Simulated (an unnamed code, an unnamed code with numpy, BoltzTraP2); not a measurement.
# KYSe2 (invented, CuAu-ordered zincblende type): deformation potentials from strained cells, part 2 of 2

Wanted: volume and shear deformation potentials of KYSe2 (invented, CuAu-ordered zincblende type), with elastic constants from the same runs. The cell was relaxed beforehand at this level; its volume lies 22.3 % under that of the starting entry.

unnamed code; DFT LDA, scalar-relativistic, plane waves, PAW.

So far. Step 5 (Strained cell: uniform, -0.5 %): The pressure is 0.43 GPa.

### Step 8. Strained cell: along z, +0.5 % (continued)

From the run's Fermi level; bands 1 to 26 are filled. Levels at the listed points:

```csv
k1,k2,k3,band 24 (eV),band 25 (eV),band 26 (eV),band 27 (eV),band 28 (eV),band 29 (eV)
0,0,0,-2.45,-1.253,-1.253,1.253,2.096,2.138
0.5,0.5,0,-1.865,-1.865,-1.6,1.349,1.349,2.752
0,0,0,-2.45,-1.253,-1.253,1.253,2.096,2.138
```

### Step 9. Strained cell: along z, -0.5 %

The opposite sign, so that central differences cancel the even orders.

The cell differs from the one that the last finished run ended in (c 7.594 → 7.519 Å).

input.yaml reads:

```yaml
crystal:
  lattice:
    - [4.3746781709, 0.0, 0.0]
    - [0.0, 4.3746781709, 0.0]
    - [0.0, 0.0, 7.518653058]
  atoms:
    - { symbol: K, position: [0.0, 0.0, 0.0] }
    - { symbol: "Y", position: [0.5, 0.5, 0.5] }
    - { symbol: Se, position: [0.0, 0.5, 0.2939914541] }
    - { symbol: Se, position: [0.5, 0.0, 0.7060085459] }
kpoints:
  mp_grid: { grid: [4, 4, 4] }
hamiltonian:
  xc: lda
scf:
  occupations: { method: gaussian, width: 0.01 }
  n_extra_bands: 8
output:
  forces: true
  stress: true
  eigenvalues: true
  eigenstates: { kpoints: [[0.0, 0.0, 0.0], [0.5, 0.5, 0.0], [0.0, 0.0, 0.0]] }
  write_potential: true
  volumetric_format: npy
relax:
  adjacent_minimum: "off"
  f_tol: 0.002
  max_steps: 30
```

Started as:

```sh
> dft run input.yaml --threads 2 --pin off --max-ram 5120MiB --backend cpu --events-out ev --progress --plain --runs-dir out
```

Numbers of over 12 decimals in the logs are rounded to 6 here.

The log of the run:

```text
[...]
Crystal: 4 atoms, lattice volume = 143.891 Å³
Basis set: ecut = 420 eV, 2849 PW (Γ)
Bands: 34, of which v1, the nominal top of the filled ones, is band 26 counted from 1 (25 counted from 0)
Symmetry: 8 space group operations
[...]
k-points: 18 of 64 (time reversal used)
[...]
k-point 17: bands = [... 22 lower, 2.4890, 2.9777, 3.0828, 3.0828, 6.2840, 6.2840, 7.5762, 7.8779, ... 4 higher]
--- Relaxed structure (4 steps of the walk, 4 accepted, 0 SCFs on fresh bases) ---
  F+E_penalty+E_count = -16014.15671932 eV   max|allowed force component| = 1.381e-4 eV/Å
  atoms:
    - { symbol: K, position: [0, 0.0, 0.0] }
    - { symbol: Y, position: [0.500000, 0.500000, 0.5] }
    - { symbol: Se, position: [0, 0.500000, 0.293521] }
    - { symbol: Se, position: [0.500000, 0.0, 0.706479] }
[key lines of the parts left out:]
SCF converged after 2 iterations
Free energy (F): -16014.156719 eV
Fermi energy:    4.942489 eV
P = ⅓ Tr σ = 0.1617 GPa (1.617 kbar)
```

Elapsed: 25 s, on 2 threads of Arm Neoverse N1, shared host; peak memory 0.4 GiB; 50 s of CPU time.

From the run's Fermi level; bands 1 to 26 are filled. Levels at the listed points:

```csv
k1,k2,k3,band 24 (eV),band 25 (eV),band 26 (eV),band 27 (eV),band 28 (eV),band 29 (eV)
0,0,0,-2.471,-1.274,-1.274,1.274,2.087,2.161
0.5,0.5,0,-1.862,-1.862,-1.596,1.335,1.335,2.733
0,0,0,-2.471,-1.274,-1.274,1.274,2.087,2.161
```

### Step 10. Deformation potentials

Levels of different cells share no zero. Differences between bands need none; single edges are taken against the potential at the nuclei and a deep semicore band.

This step: DFT LDA, scalar-relativistic, plane waves, PAW (unnamed code with numpy post-processing).

Numbers from this step:

```yaml
modulus_for_uniform_scaling_voigt: 27.7 GPa
conduction_volume_potential: -2.19 eV, from the deepest semicore band
valence_volume_potential: -0.091 eV, from the deepest semicore band
longitudinal_constants: 38.8, 38.8, 46.6 GPa, along x, y and z of the run's Cartesian frame, ions relaxed
effective_acoustic_potentials: 2.34, 2.54 eV, electrons and holes, as the scattering model takes them: the volume part, with a shear part where a uniaxial potential or b and d were obtained; below cubic symmetry the r.m.s. over the strain directions that were run, each counted once
bulk_modulus: 26.4 GPa
volume_deformation_potential_of_the_gap: -2.099 eV, dE_gap/dlnV
pressure_coefficient_of_the_gap: 52.4 meV/GPa
```

Central differences at +-0.005; hydro per unit volume strain; mean over a degenerate set; potential at the nuclei: smooth potential under a Gaussian of 0.2 Å, mean over atoms; neither reference gives absolute potentials. Deformation, by row:

```csv
strain,band,point,kx (Å⁻¹),ky (Å⁻¹),kz (Å⁻¹),"dE/d(strain), from the electrostatic potential at the nuclei (eV)",the same from the deepest semicore band (eV),lowest branch less the mean (eV),highest branch less the mean (eV)
hydro,conduction,Γ,0,0,0,-0.667,-2.19,-,-
hydro,conduction,M,-0.718,-0.718,0,1.494,-0.029,0,0
hydro,valence,Γ,0,0,0,1.432,-0.091,0,0
xx,conduction,Γ,0,0,0,-0.694,-1.933,-,-
xx,conduction,M,-0.718,-0.718,0,0.816,-0.423,-0.856,0.856
xx,valence,Γ,0,0,0,0.373,-0.865,-3.156,3.156
zz,conduction,Γ,0,0,0,-0.623,-2.689,-,-
zz,conduction,M,-0.718,-0.718,0,2.844,0.777,0,0
zz,valence,Γ,0,0,0,3.536,1.469,0,0
```

One per cent more volume, by uniform scaling, moves the gap of 2.53 eV by -21 meV.

### Step 11. Summary of results

- modulus for uniform scaling (Voigt): 27.7 GPa
- conduction volume potential: -2.19 eV, from the deepest semicore band
- valence volume potential: -0.091 eV, from the deepest semicore band
- longitudinal constants: 38.8, 38.8, 46.6 GPa, along x, y and z of the run's Cartesian frame, ions relaxed
- effective acoustic potentials: 2.34, 2.54 eV, electrons and holes, as the scattering model takes them: the volume part, with a shear part where a uniaxial potential or b and d were obtained; below cubic symmetry the r.m.s. over the strain directions that were run, each counted once
- bulk modulus: 26.4 GPa
- volume deformation potential of the gap: -2.099 eV, dE_gap/dlnV
- pressure coefficient of the gap: 52.4 meV/GPa

The gap changes by -2.10 eV per unit of uniform volume strain, and by 52 meV per GPa of hydrostatic pressure. Uniform shrinking of the cell opens the gap. Pressure strains the axes unevenly, so the pressure coefficient follows from the strain along each axis and is not the volume potential over the bulk modulus. Differences between bands need no reference. Shifts of a single edge depend on the reference, and neither one used here is absolute. The order of the valleys is fragile: by their volume potentials in LDA the M valley drops below the Γ valley at a volume change of about -3.6 %. Spin–orbit coupling is left out, which can shift and split bands of the heavier elements. The structure was built on a prototype and is not known to exist; its stability against other structures was not tested. Below cubic symmetry pressure strains the axes unequally, so the pressure coefficient is built from the potentials along the axes and differs from −a/B.

[Launcher and loader lines and one remark on files are left out of these logs.]

[Logs are printed without paths, hosts, clocks, repeated set-up lines and the standing remarks that a program may print on its own settings, such as how far it seeks lower states.]

[Hosts, paths, dates, database ids (printed as entryN), source tags and the programs' standing remarks are cut or masked in the printed files.]
